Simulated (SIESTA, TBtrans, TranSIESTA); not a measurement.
# Cu(111) with the stacking steps - + + -: electron transport

A study of how the conductance of Cu(111) with the stacking steps - + + - changes with the level of theory. The current runs along the third cell vector; the first and last atoms are layers of the leads.

Main program and level: SIESTA 5.4.2, TranSIESTA 5.4.2 and TBtrans 5.4.2; PBE, numerical atomic orbitals (DZP), PseudoDojo norm-conserving files converted to PSML; other levels are named step by step, in the first sound run; inputs show where later runs differ.

Most raw output is cut from this account.

In doubt: a PseudoDojo file used here is known to give poor structures and forces, which bears on pressures, cells, forces and phonons.

**1. The starting structure**

The cell holds 16 atoms: 16 Cu. Its edges and angles: a = 2.574 Å, b = 2.574 Å, c = 33.625 Å, α = 90.0°, β = 90.0°, γ = 60.0°. Regions: left electrode layer, 3 atoms (3 Cu); scattering region, 10 atoms (10 Cu); right electrode layer, 3 atoms (3 Cu). The structure's axis is c.

Structure file:

```xyz
16
Lattice="2.5739 0.0000 0.0000 1.2869 2.2290 0.0000 0.0000 0.0000 33.6249" Properties=species:S:1:pos:R:3 pbc="T T T"
Cu    0.0000    0.0000    1.0508
Cu    1.2869    0.7430    3.1523
Cu    2.5739    1.4860    5.2539
Cu    0.0000    0.0000    7.3554
Cu    1.2869    0.7430    9.4570
Cu    2.5739    1.4860   11.5586
Cu    1.2869    0.7430   13.6601
Cu    2.5739    1.4860   15.7617
Cu    0.0000    0.0000   17.8632
Cu    2.5739    1.4860   19.9648
Cu    0.0000    0.0000   22.0663
Cu    1.2869    0.7430   24.1679
Cu    2.5739    1.4860   26.2694
Cu    0.0000    0.0000   28.3710
Cu    1.2869    0.7430   30.4725
Cu    2.5739    1.4860   32.5741
```

**2. One principal layer of the lead**

The half-infinite leads enter through self-energies, which come from the Hamiltonian of one bulk principal layer. This run also gives the lead's Fermi level, to which the junction is matched.

ELEC.fdf reads:

```
SystemLabel ELEC
NumberOfAtoms 3
NumberOfSpecies 1
%block ChemicalSpeciesLabel
  1 29 Cu
%endblock ChemicalSpeciesLabel
LatticeConstant 1.0 Ang
%block LatticeVectors
  2.573869 0.000000 0.000000
  1.286934 2.229036 0.000000
  0.000000 0.000000 6.304665
%endblock LatticeVectors
AtomicCoordinatesFormat Ang
%block AtomicCoordinatesAndAtomicSpecies
  0.000000 0.000000 1.050777 1
  1.286934 0.743012 3.152332 1
  2.573869 1.486024 5.253887 1
%endblock AtomicCoordinatesAndAtomicSpecies
XC.Functional GGA
XC.Authors PBE
PAO.BasisSize DZP
PAO.EnergyShift 0.01 Ry
PAO.SplitNorm 0.15
Mesh.Cutoff 300 Ry
ElectronicTemperature 300 K
Spin non-polarized
MaxSCFIterations 200
SCF.MustConverge true
SCF.DM.Tolerance 0.0001
SCF.H.Tolerance 0.001 eV
SCF.Mixer.Method Pulay
SCF.Mixer.Weight 0.05
SCF.Mixer.History 10
WriteMullikenPop 1
%block kgrid.MonkhorstPack
  10 0 0 0.0
  0 10 0 0.0
  0 0 16 0.0
%endblock kgrid.MonkhorstPack
Diag.ParallelOverK true
TS.HS.Save true
TS.DE.Save true
```

Launch:

```console
> OMP_NUM_THREADS=1 mpirun -n 4 siesta ELEC.fdf > dzp.lead.out
```

It took 11 s on 4 MPI ranks of INTEL XEON PLATINUM 8581C at 2.10GHz (Emerald Rapids), shared host; peak memory 0.67 GiB.

This step gave:

```
free energy                                    : -15474.9949 eV
Fermi energy                                   : -1.013 eV
orbitals                                       : 57
largest coupling past the next principal layer : 0 eV
```

SIESTA lists orbital radii in bohr. The longest on the lead's atoms, 6.29 bohr, is 3.33 Å, so two such orbitals overlap up to 6.66 Å; the nearest atoms of layers two apart are 8.54 Å apart. The projectors of the pseudopotentials let the Hamiltonian reach a little farther than the overlap.

A principal layer may touch only the next one. The stored Hamiltonian has no element past the next layer.

**3. Self-consistent junction, 0 V, case PBE, DZP**

This step: PBE, numerical atomic orbitals (DZP), PseudoDojo norm-conserving files converted to PSML; open system by non-equilibrium Green functions (TranSIESTA 5.4.2).

The scattering region is made self-consistent with the leads attached; the density comes from a contour in the complex plane, and the charge is free to flow in or out.

DEV.fdf reads:

```
SystemLabel DEV
NumberOfAtoms 16
NumberOfSpecies 1
%block ChemicalSpeciesLabel
  1 29 Cu
%endblock ChemicalSpeciesLabel
LatticeConstant 1.0 Ang
%block LatticeVectors
  2.573869 0.000000 0.000000
  1.286934 2.229036 0.000000
  0.000000 0.000000 33.624880
%endblock LatticeVectors
AtomicCoordinatesFormat Ang
%block AtomicCoordinatesAndAtomicSpecies
  0.000000 0.000000 1.050777 1
  1.286934 0.743012 3.152332 1
  2.573869 1.486024 5.253887 1
  0.000000 0.000000 7.355442 1
  1.286934 0.743012 9.456997 1
  2.573869 1.486024 11.558552 1
  1.286934 0.743012 13.660107 1
  2.573869 1.486024 15.761662 1
  0.000000 0.000000 17.863217 1
  2.573869 1.486024 19.964772 1
  0.000000 0.000000 22.066327 1
  1.286934 0.743012 24.167882 1
  2.573869 1.486024 26.269437 1
  0.000000 0.000000 28.370992 1
  1.286934 0.743012 30.472547 1
  2.573869 1.486024 32.574102 1
%endblock AtomicCoordinatesAndAtomicSpecies
XC.Functional GGA
XC.Authors PBE
PAO.BasisSize DZP
PAO.EnergyShift 0.01 Ry
PAO.SplitNorm 0.15
Mesh.Cutoff 300 Ry
ElectronicTemperature 300 K
Spin non-polarized
MaxSCFIterations 200
SCF.MustConverge true
SCF.DM.Tolerance 0.002
SCF.H.Tolerance 0.03 eV
TS.SCF.DM.Tolerance 0.0001
TS.SCF.H.Tolerance 2.205e-04 Ry
SCF.Mixer.Method Pulay
SCF.Mixer.Weight 0.05
SCF.Mixer.History 10
WriteMullikenPop 1
%block kgrid.MonkhorstPack
  10 0 0 0.0
  0 10 0 0.0
  0 0 2 0.0
%endblock kgrid.MonkhorstPack
%block TS.Elecs
  Left
  Right
%endblock TS.Elecs
%block TS.Elec.Left
  HS ELEC.TSHS
  DM-init bulk
  chemical-potential Left
  semi-inf-direction -A3
  electrode-position 1
  bulk true
  Eta 0.0001 eV
  Out-of-core true
  tbt.Out-of-core false
%endblock TS.Elec.Left
%block TS.Elec.Right
  HS ELEC.TSHS
  DM-init bulk
  chemical-potential Right
  semi-inf-direction +A3
  electrode-position end -1
  bulk true
  Eta 0.0001 eV
  Out-of-core true
  tbt.Out-of-core false
%endblock TS.Elec.Right
%block TS.ChemPots
  Left
  Right
%endblock TS.ChemPots
%block TS.ChemPot.Left
  mu V/2
  contour.eq
    begin
      C-Left
      T-Left
    end
%endblock TS.ChemPot.Left
%block TS.Contour.C-Left
  part circle
  from -130.0 eV + V/2 to -10 kT + V/2
  points 40
  method g-legendre
%endblock TS.Contour.C-Left
%block TS.Contour.T-Left
  part tail
  from prev to inf
  points 10
  method g-fermi
%endblock TS.Contour.T-Left
%block TS.ChemPot.Right
  mu -V/2
  contour.eq
    begin
      C-Right
      T-Right
    end
%endblock TS.ChemPot.Right
%block TS.Contour.C-Right
  part circle
  from -130.0 eV - V/2 to -10 kT - V/2
  points 40
  method g-legendre
%endblock TS.Contour.C-Right
%block TS.Contour.T-Right
  part tail
  from prev to inf
  points 10
  method g-fermi
%endblock TS.Contour.T-Right
TS.Elecs.Neglect.Principal true
TS.Contours.Eq.Pole 2.5 eV
%block TS.Contours.nEq
  neq
%endblock TS.Contours.nEq
%block TS.Contour.nEq.neq
  part line
  from -|V|/2 - 5 kT to |V|/2 + 5 kT
  delta 0.02 eV
  method mid-rule
%endblock TS.Contour.nEq.neq
Diag.ParallelOverK true
SaveElectrostaticPotential true
DM.UseSaveDM true
SolutionMethod transiesta
TS.Voltage 0 eV
TS.SCF.dQ.Converge false
TS.Contours.nEq.Eta 0.005 eV
```

Launch:

```console
> OMP_NUM_THREADS=1 mpirun -n 4 siesta DEV.fdf > dzp.scf0.out
```

It took 2.5 min on 4 MPI ranks; peak memory 0.87 GiB.

Numbers from this step:

* orbitals: 304
* excess charge of the open region: -0.00259 e

The open region is not held to a fixed charge; it ends 0.0026 electron under neutrality, which is small.

**4. T(E) at 0 V, case PBE, DZP**

This step: PBE, numerical atomic orbitals (DZP), PseudoDojo norm-conserving files converted to PSML; open system by non-equilibrium Green functions (TBtrans 5.4.2).

With the Hamiltonian fixed, the transmission follows on an energy grid along the real axis; no further self-consistency is needed.

TBT.fdf reads:

```
TS.Voltage 0 eV
%block TBT.k
  20 0 0 0.0
  0 20 0 0.0
  0 0 1 0.0
%endblock TBT.k
%block TBT.Contour.line
  from -1.02 eV to 1.02 eV
  delta 0.04 eV
  method mid-rule
%endblock TBT.Contour.line
TBT.T.Bulk true
TBT.DOS.Gf true
TBT.T.Eig 0
TBT.Elecs.Eta 0.0001 eV
%include DEV.fdf
```

Launch:

```console
> OMP_NUM_THREADS=1 mpirun -n 4 tbtrans TBT.fdf > dzp.tbt0.out
```

It took 48 s on 4 MPI ranks; peak memory 0.2 GiB.

Numbers from this step:

```yaml
transmission_at_the_fermi_level: 0.7403
open_channels_of_the_lead: 0.8022
conductance: 0.7423 G₀
conductance_per_area: 1.00e15 S/m²
```

One spin. The transmission by energy, zero at the Fermi level:

energy (eV), transmission and a bar from the least value:
```
   -1.000      0.543 
   -0.920      0.556 #
   -0.880      0.603 ######
   -0.800      0.622 ########
   -0.720      0.636 #########
   -0.640      0.652 ###########
   -0.600      0.653 ###########
   -0.520      0.643 ##########
   -0.440      0.646 ##########
   -0.360      0.650 ###########
   -0.320      0.653 ###########
   -0.240      0.711 #################
   -0.160      0.777 #######################
   -0.120      0.757 ######################
   -0.040      0.738 ####################
    0.000      0.740 ####################
    0.040      0.743 ####################
    0.120      0.748 #####################
    0.160      0.739 ####################
    0.240      0.747 ####################
    0.320      0.758 ######################
    0.360      0.770 #######################
    0.440      0.773 #######################
    0.520      0.775 #######################
    0.600      0.821 ############################
    0.640      0.830 #############################
    0.720      0.838 ##############################
    0.800      0.839 ##############################
    0.880      0.841 ##############################
    0.920      0.840 ##############################
    1.000      0.830 #############################
```

At the mean Fermi level; k in fractions of b1, b2. Transmission by k, the first 40 of 202 rows:

| k1 | k2 | weight | t |
| --- | --- | --- | --- |
| -0.45 | 1.74e-17 | 0.005 | 0.9991 |
| -0.4 | 3.68e-18 | 0.005 | 0.9998 |
| -0.35 | -1.00e-17 | 0.005 | 0.9999 |
| -0.3 | 1.25e-17 | 0.005 | 0.9995 |
| -0.25 | 1.56e-17 | 0.005 | 0.9994 |
| -0.2 | 1.84e-18 | 0.005 | 0.9998 |
| -0.15 | 6.27e-18 | 0.005 | 0.9998 |
| -0.1 | 9.21e-19 | 0.005 | 0.9882 |
| -0.05 | 4.61e-19 | 0.005 | 3.31e-11 |
| 0 | 0 | 0.0025 | 5.12e-12 |
| 0.5 | -3.11e-17 | 0.0025 | 6.02e-4 |
| -0.45 | 0.05 | 0.005 | 0.06281 |
| -0.4 | 0.05 | 0.005 | 0.9999 |
| -0.35 | 0.05 | 0.005 | 0.9999 |
| -0.3 | 0.05 | 0.005 | 0.9997 |
| -0.25 | 0.05 | 0.005 | 0.9991 |
| -0.2 | 0.05 | 0.005 | 0.9993 |
| -0.15 | 0.05 | 0.005 | 0.9999 |
| -0.1 | 0.05 | 0.005 | 0.9993 |
| -0.05 | 0.05 | 0.005 | 1.04e-7 |
| 0 | 0.05 | 0.005 | 3.31e-11 |
| 0.05 | 0.05 | 0.005 | 3.31e-11 |
| 0.1 | 0.05 | 0.005 | 1.04e-7 |
| 0.15 | 0.05 | 0.005 | 0.9993 |
| 0.2 | 0.05 | 0.005 | 0.9999 |
| 0.25 | 0.05 | 0.005 | 0.9994 |
| 0.3 | 0.05 | 0.005 | 0.9991 |
| 0.35 | 0.05 | 0.005 | 0.9997 |
| 0.4 | 0.05 | 0.005 | 0.9999 |
| 0.45 | 0.05 | 0.005 | 0.9999 |
| 0.5 | 0.05 | 0.005 | 0.06248 |
| -0.45 | 0.1 | 0.005 | 2.77e-4 |
| -0.4 | 0.1 | 0.005 | 0.6561 |
| -0.35 | 0.1 | 0.005 | 0.9999 |
| -0.3 | 0.1 | 0.005 | 0.9998 |
| -0.25 | 0.1 | 0.005 | 0.999 |
| -0.2 | 0.1 | 0.005 | 0.9985 |
| -0.15 | 0.1 | 0.005 | 0.9993 |
| -0.1 | 0.1 | 0.005 | 0.9999 |
| -0.05 | 0.1 | 0.005 | 0.9993 |

Mulliken DOS an atom, one spin over height of the atomic layer and energy from the Fermi level.

Ten even steps from '_' (0.107 states/eV) to '@' (0.307 states/eV), each cell a mean:
```
____________________
__..................
....................
::::----------::::::
++++++++==++++++++==
....__________......
________..__________
____________________
____________________
__....______........
....................
..::::..::..::::::..
::--==******==----::
++**%%@@##@@%%**++==
::::::______::::----
....__________......
....__________......
................::..
::::::--::--::::::::
--====++++++====----
**##%%@@%%@@%%######
::::::..__..::::::::
```
Columns: height of the atomic layer (Å) from 7.36 to 26.3; rows upwards: energy from the Fermi level (eV) from -1 to 1.

One spin. Open channels of the lead against energy, zero at the Fermi level:

| energy (eV) | open channels of the lead |
| --- | --- |
| -1.000 | 0.617 |
| -0.920 | 0.652 |
| -0.880 | 0.682 |
| -0.800 | 0.682 |
| -0.720 | 0.712 |
| -0.640 | 0.712 |
| -0.600 | 0.712 |
| -0.520 | 0.697 |
| -0.440 | 0.727 |
| -0.360 | 0.727 |
| -0.320 | 0.757 |
| -0.240 | 0.802 |
| -0.160 | 0.802 |
| -0.120 | 0.802 |
| -0.040 | 0.802 |
| 0.000 | 0.802 |
| 0.040 | 0.802 |
| 0.120 | 0.802 |
| 0.160 | 0.787 |
| 0.240 | 0.787 |
| 0.320 | 0.787 |
| 0.360 | 0.787 |
| 0.440 | 0.817 |
| 0.520 | 0.817 |
| 0.600 | 0.877 |
| 0.640 | 0.847 |
| 0.720 | 0.847 |
| 0.800 | 0.847 |
| 0.880 | 0.847 |
| 0.920 | 0.847 |
| 1.000 | 0.832 |

One spin; device region. Density of states, device against energy, zero at the Fermi level; read off at these points:

| energy (eV) | density of states, device (states/eV) |
| --- | --- |
| -1.000 | 1.43 |
| -0.960 | 1.50 |
| -0.880 | 3.26 |
| -0.840 | 2.73 |
| -0.800 | 1.97 |
| -0.720 | 1.63 |
| -0.680 | 1.63 |
| -0.640 | 1.49 |
| -0.560 | 1.41 |
| -0.520 | 1.24 |
| -0.440 | 1.26 |
| -0.400 | 1.24 |
| -0.360 | 1.23 |
| -0.280 | 1.82 |
| -0.240 | 2.82 |
| -0.200 | 2.51 |
| -0.120 | 1.71 |
| -0.080 | 1.58 |
| -0.040 | 1.44 |
| 0.000 | 1.40 |
| 0.040 | 1.36 |
| 0.080 | 1.33 |
| 0.120 | 1.33 |
| 0.200 | 1.21 |
| 0.240 | 1.19 |
| 0.280 | 1.18 |
| 0.360 | 1.23 |
| 0.400 | 1.19 |
| 0.440 | 1.24 |
| 0.520 | 1.28 |
| 0.560 | 1.30 |
| 0.600 | 2.61 |
| 0.640 | 2.15 |
| 0.680 | 1.65 |
| 0.720 | 1.51 |
| 0.800 | 1.37 |
| 0.840 | 1.33 |
| 0.880 | 1.30 |
| 0.960 | 1.21 |
| 1.000 | 1.19 |

The conductance is 0.742 G0. By hand: With G0 = 2e²/h = 77.48 µS, G = 0.742 × 77.48 µS = 57.5 µS, a resistance of 17.4 kΩ a cell. Per area that is a resistance of 1.0e-3 Ω µm², or 0.0744 fΩ m² once the contact resistance of the lead's 0.8022 channels (thermal mean) is taken off.

**5. The junction at zero bias, case energy shift 0.02 Ry**

This step: PBE, numerical atomic orbitals (DZP), PseudoDojo norm-conserving files converted to PSML; open system by non-equilibrium Green functions (TranSIESTA 5.4.2).

Changed here: energy shift 0.02 Ry. The energy shift sets how far the orbitals reach: a smaller one gives longer tails, which matter for tunnelling. The electrode was run again at this level first.

Changes to DEV.fdf since step 3:

```diff
@@ -34,3 +34,3 @@
 PAO.BasisSize DZP
-PAO.EnergyShift 0.01 Ry
+PAO.EnergyShift 0.02 Ry
 PAO.SplitNorm 0.15
```

Launch:

```console
> OMP_NUM_THREADS=1 mpirun -n 4 siesta DEV.fdf > short.scf0.out
```

Run time: 1.8 min. Hardware: 4 MPI ranks; peak memory 0.82 GiB.

The open region is not held to a fixed charge; it ends 0.0020 electron under neutrality, which is small.

**6. Transmission at zero bias, case energy shift 0.02 Ry**

This step: PBE, numerical atomic orbitals (DZP), PseudoDojo norm-conserving files converted to PSML; open system by non-equilibrium Green functions (TBtrans 5.4.2).

TBT.fdf is that of step 4.

Launch:

```console
> OMP_NUM_THREADS=1 mpirun -n 4 tbtrans TBT.fdf > short.tbt0.out
```

Elapsed: 45 s, on 4 MPI ranks; peak memory 0.2 GiB.

One spin. The transmission by energy, zero at the Fermi level:

| energy (eV) | transmission |
| --- | --- |
| -1.000 | 0.540 |
| -0.920 | 0.549 |
| -0.880 | 0.573 |
| -0.800 | 0.620 |
| -0.720 | 0.631 |
| -0.640 | 0.646 |
| -0.600 | 0.636 |
| -0.520 | 0.643 |
| -0.440 | 0.646 |
| -0.360 | 0.649 |
| -0.320 | 0.652 |
| -0.240 | 0.684 |
| -0.200 | 0.773 |
| -0.160 | 0.763 |
| -0.120 | 0.749 |
| -0.040 | 0.734 |
| 0.000 | 0.737 |
| 0.040 | 0.740 |
| 0.120 | 0.733 |
| 0.160 | 0.737 |
| 0.240 | 0.746 |
| 0.320 | 0.760 |
| 0.360 | 0.775 |
| 0.440 | 0.770 |
| 0.520 | 0.774 |
| 0.600 | 0.781 |
| 0.640 | 0.819 |
| 0.720 | 0.836 |
| 0.800 | 0.836 |
| 0.880 | 0.838 |
| 0.920 | 0.827 |
| 1.000 | 0.829 |

The conductance is 0.737 G0, 0.69 % under that of the case PBE, DZP. Per area that is a resistance of 0.00100 Ω µm², or 0.0811 fΩ m² once the contact resistance of the lead's 0.8019 channels (thermal mean) is taken off.

**7. Self-consistent junction, 0 V, case periodic cell**

This step: PBE, numerical atomic orbitals (DZP), PseudoDojo norm-conserving files converted to PSML; periodic run of the junction (SIESTA 5.4.2).

Changed here: periodic cell. A periodic run needs no contour and no self-energies in its cycle; at zero bias it agrees with the open one where the leads screen well.

Changes to DEV.fdf since step 5:

```diff
@@ -34,3 +34,3 @@
 PAO.BasisSize DZP
-PAO.EnergyShift 0.02 Ry
+PAO.EnergyShift 0.01 Ry
 PAO.SplitNorm 0.15
@@ -41,6 +41,4 @@
 SCF.MustConverge true
-SCF.DM.Tolerance 0.002
-SCF.H.Tolerance 0.03 eV
-TS.SCF.DM.Tolerance 0.0001
-TS.SCF.H.Tolerance 2.205e-04 Ry
+SCF.DM.Tolerance 0.0001
+SCF.H.Tolerance 0.001 eV
 SCF.Mixer.Method Pulay
@@ -138,5 +136,3 @@
 DM.UseSaveDM true
-SolutionMethod transiesta
-TS.Voltage 0 eV
-TS.SCF.dQ.Converge false
-TS.Contours.nEq.Eta 0.005 eV
+SolutionMethod diagon
+TS.HS.Save true
```

Launch:

```console
> OMP_NUM_THREADS=1 mpirun -n 4 siesta DEV.fdf > periodic.scf0.out
```

Wall time 66 s (4 MPI ranks); peak memory 0.86 GiB.

Counted from each run's Fermi level, the end layer's on-site energies lie 0.018 eV from those of the bulk electrode, a small step on average.

**8. Transmission at zero bias, case periodic cell**

This step: PBE, numerical atomic orbitals (DZP), PseudoDojo norm-conserving files converted to PSML; Hamiltonian of the periodic cell between leads' self-energies (TBtrans 5.4.2).

Changes to TBT.fdf since step 6:

```diff
@@ -1,2 +1,3 @@
 TS.Voltage 0 eV
+TBT.HS DEV.TSHS
 %block TBT.k
```

Launch:

```console
> OMP_NUM_THREADS=1 mpirun -n 4 tbtrans TBT.fdf > periodic.tbt0.out
```

Wall time 48 s (4 MPI ranks); peak memory 0.27 GiB.

One spin. Table of transmission by energy, zero at the Fermi level:

| energy (eV) | transmission |
| --- | --- |
| -1.000 | 0.542 |
| -0.920 | 0.549 |
| -0.800 | 0.623 |
| -0.720 | 0.631 |
| -0.600 | 0.651 |
| -0.520 | 0.643 |
| -0.440 | 0.645 |
| -0.320 | 0.651 |
| -0.240 | 0.675 |
| -0.160 | 0.795 |
| -0.040 | 0.738 |
| 0.000 | 0.739 |
| 0.040 | 0.741 |
| 0.160 | 0.737 |
| 0.240 | 0.745 |
| 0.320 | 0.755 |
| 0.440 | 0.774 |
| 0.520 | 0.774 |
| 0.600 | 0.787 |
| 0.720 | 0.838 |
| 0.800 | 0.838 |
| 0.880 | 0.840 |
| 0.920 | 0.836 |
| 1.000 | 0.829 |

The conductance is 0.741 G0, within 0.5 % of that of the case PBE, DZP. Per area that is a resistance of 1.0e-3 Ω µm², or 0.0757 fΩ m² once the contact resistance of the lead's 0.8022 channels (thermal mean) is taken off.

**9. The junction at zero bias, case basis SZP**

This step: PBE, numerical atomic orbitals (SZP), PseudoDojo norm-conserving files converted to PSML; open system by non-equilibrium Green functions (TranSIESTA 5.4.2).

Changed here: basis SZP. A smaller basis is cheaper as a rule and a larger one more complete; the conductance shows what that is worth. The electrode was run again at this level first.

Changes to DEV.fdf since step 7:

```diff
@@ -33,3 +33,3 @@
 XC.Authors PBE
-PAO.BasisSize DZP
+PAO.BasisSize SZP
 PAO.EnergyShift 0.01 Ry
@@ -41,4 +41,6 @@
 SCF.MustConverge true
-SCF.DM.Tolerance 0.0001
-SCF.H.Tolerance 0.001 eV
+SCF.DM.Tolerance 0.002
+SCF.H.Tolerance 0.03 eV
+TS.SCF.DM.Tolerance 0.0001
+TS.SCF.H.Tolerance 2.205e-04 Ry
 SCF.Mixer.Method Pulay
@@ -136,3 +138,5 @@
 DM.UseSaveDM true
-SolutionMethod diagon
-TS.HS.Save true
+SolutionMethod transiesta
+TS.Voltage 0 eV
+TS.SCF.dQ.Converge false
+TS.Contours.nEq.Eta 0.005 eV
```

Launch:

```console
> OMP_NUM_THREADS=1 mpirun -n 4 siesta DEV.fdf > szp.scf0.out
```

The job ended after 57 s (4 MPI ranks; peak memory 0.8 GiB).

The open region is not held to a fixed charge; it ends 0.0020 electron under neutrality, which is small.

**10. T(E) at 0 V, case basis SZP**

This step: PBE, numerical atomic orbitals (SZP), PseudoDojo norm-conserving files converted to PSML; open system by non-equilibrium Green functions (TBtrans 5.4.2).

Changes to TBT.fdf since step 8:

```diff
@@ -1,3 +1,2 @@
 TS.Voltage 0 eV
-TBT.HS DEV.TSHS
 %block TBT.k
```

Launch:

```console
> OMP_NUM_THREADS=1 mpirun -n 4 tbtrans TBT.fdf > szp.tbt0.out
```

Wall time 21 s (4 MPI ranks); peak memory 0.21 GiB.

One spin. Transmission against energy, zero at the Fermi level:

| energy (eV) | transmission |
| --- | --- |
| -1.000 | 0.551 |
| -0.920 | 0.655 |
| -0.800 | 0.634 |
| -0.720 | 0.646 |
| -0.600 | 0.659 |
| -0.520 | 0.660 |
| -0.440 | 0.647 |
| -0.320 | 0.657 |
| -0.240 | 0.741 |
| -0.160 | 0.784 |
| -0.120 | 0.785 |
| -0.040 | 0.762 |
| 0.000 | 0.760 |
| 0.040 | 0.749 |
| 0.160 | 0.756 |
| 0.240 | 0.748 |
| 0.320 | 0.756 |
| 0.440 | 0.778 |
| 0.520 | 0.777 |
| 0.600 | 0.796 |
| 0.680 | 0.865 |
| 0.720 | 0.839 |
| 0.800 | 0.839 |
| 0.920 | 0.842 |
| 1.000 | 0.829 |

The conductance is 0.758 G0, 2.1 % over that of the case PBE, DZP. Per area that is a resistance of 9.8e-4 Ω µm², or 0.0538 fΩ m² once the contact resistance of the lead's 0.8022 channels (thermal mean) is taken off.

[end of part 1 of 2]

[Logs are printed without paths, hosts, clocks, repeated set-up lines and the standing remarks that a program may print on its own settings, such as how far it seeks lower states.]

[Hosts, paths, dates, database ids (printed as entryN), source tags and the programs' standing remarks are cut or masked in the printed files.]
